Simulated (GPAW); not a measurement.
Entries from a set of simulations; values are calculated unless marked as measured.

```json
{"subject": "1T-PtSSe monolayer: simulated STM images", "lattice_ang": [[3.66, 0.0, 0.0], [-1.83, 3.1697, 0.0], [0.0, 0.0, 18.545]], "atoms": [["Se", 0.6667, 0.3333, 0.4314], ["Pt", 1.0, 0.0, 0.5036], ["S", 0.3333, 0.6667, 0.5686]], "method": "GPAW, PAW setups; slab in vacuum (and 1 further level or step)", "program": "GPAW 26.7.0", "settings_of_one_run": "mode pw, cutoff 400 eV, PBE, k mesh (9, 9), fermi-dirac smearing, smearing width 0.05 eV, nbands 160, dipole on, probe 5.8 Å, height 4 Å, vac 8 Å, STM (-1, 1) V", "cost": "2 runs, 8.9 min in all on 1 thread of Arm Neoverse V2, shared host (the runs of this entry)", "notes": "The levels nearest the Fermi level on the mesh lie 1.48 eV apart, so the slab is gapped there: the smearing puts the Fermi level inside the gap, and from either face the ionisation energy is the work function plus 0.76 eV. Both are Kohn-Sham levels on the mesh, and semilocal gaps are too small, so the affinity tends to come out too large and the ionisation energy too small. The images are of Tersoff-Hamann type: an s-wave tip, no tip-sample forces, heights closer than in a microscope. The relaxation of atoms and cell ran in a fully periodic cell without the dipole layer, so the atoms of this polar layer felt a small spurious field. The layer’s cell and atoms come from the relaxation; spin-orbit coupling and temperature are left out.", "results": {"work_function_upper_and_lower_face_fermi_level_placed_in_the_gap_by_the_smearing": "5.598 and 4.865 eV", "ionisation_energy_from_the_upper_face_highest_filled_level_on_the_mesh": "6.36 eV", "electron_affinity_from_the_upper_face_lowest_empty_kohn_sham_level_on_the_mesh": "4.87 eV", "dipole_along_the_normal": "-0.0469 e Å", "corrugation_at_minus_1_v": "0.151 Å", "corrugation_at_1_v": "0.117 Å"}}
```

[Logs are printed without paths, hosts, clocks, repeated set-up lines and the standing remarks that a program may print on its own settings, such as how far it seeks lower states.]

[Hosts, paths, dates, database ids (printed as entryN), source tags and the programs' standing remarks are cut or masked in the printed files.]
